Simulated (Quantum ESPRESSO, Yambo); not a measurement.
An input for Yambo 5.3.0 (MoSeS (2H monolayer (Janus))):

```
HF_and_locXC
gw0
dyson
ppa
em1d
rim_cut
rim_w
RandQpts= 3000000
RandGvec= 100 RL
CUTGeo= "slab z"
RandGvecW= 9 RL
EXXRLvcs= 104 Ry
VXCRLvcs= 416 Ry
Chimod= "HARTREE"
% BndsRnXp
 1 | 76 |
%
NGsBlkXp= 7 Ry
% LongDrXp
 1 | 1 | 0 |
%
% GbndRnge
 1 | 76 |
%
DysSolver= "n"
ExtendOut
PPAPntXp= 27.21138 eV
% QPkrange
 1 | 7 | 15 | 27 |
%
```

```sh
OMP_NUM_THREADS=2 mpirun -n 4 yambo -F gw2.in -J gw2,gw1_W -C gw2 > gw2.log
```

The stored states that it reads are on a 6×6×1 mesh. The cell holds 3 atoms: 1 Mo, 1 S and 1 Se. Cell: a = 3.252 Å, b = 3.252 Å, c = 16.000 Å, α = 90.0°, β = 90.0°, γ = 120.0°. It derives from  ([{'formula': 'MoS2', 'spacegroup': 194, 'source': 'prototype of the bulk crystal'}, {'formula': 'MoSe2', 'spacegroup': 194, 'source': 'prototype of the bulk crystal'}]). Vacuum lies along c.

Estimate wall time and host memory on 4 MPI ranks of Arm Neoverse V2, shared host.

It took 3.7 min; on shared hardware allow 1.8 min to 7.4 min. Peak host memory was 3.9 GiB.

The screening grows as filled bands × empty bands × pairs of k points, times the square of the screening basis for the matrix.

[Paths, hosts, dates, memory and timing lines, banners, echoed tables and standing remarks are left out of the program output.]

[Logs are printed without paths, hosts, clocks, repeated set-up lines and the standing remarks that a program may print on its own settings, such as how far it seeks lower states.]

[Runs of the session that timed out or met a known fault of the program may be left out.]

[Hosts, paths, dates, database ids (printed as entryN), source tags and the programs' standing remarks are cut or masked in the printed files.]

[This study's Quantum ESPRESSO runs used version 7.5.]
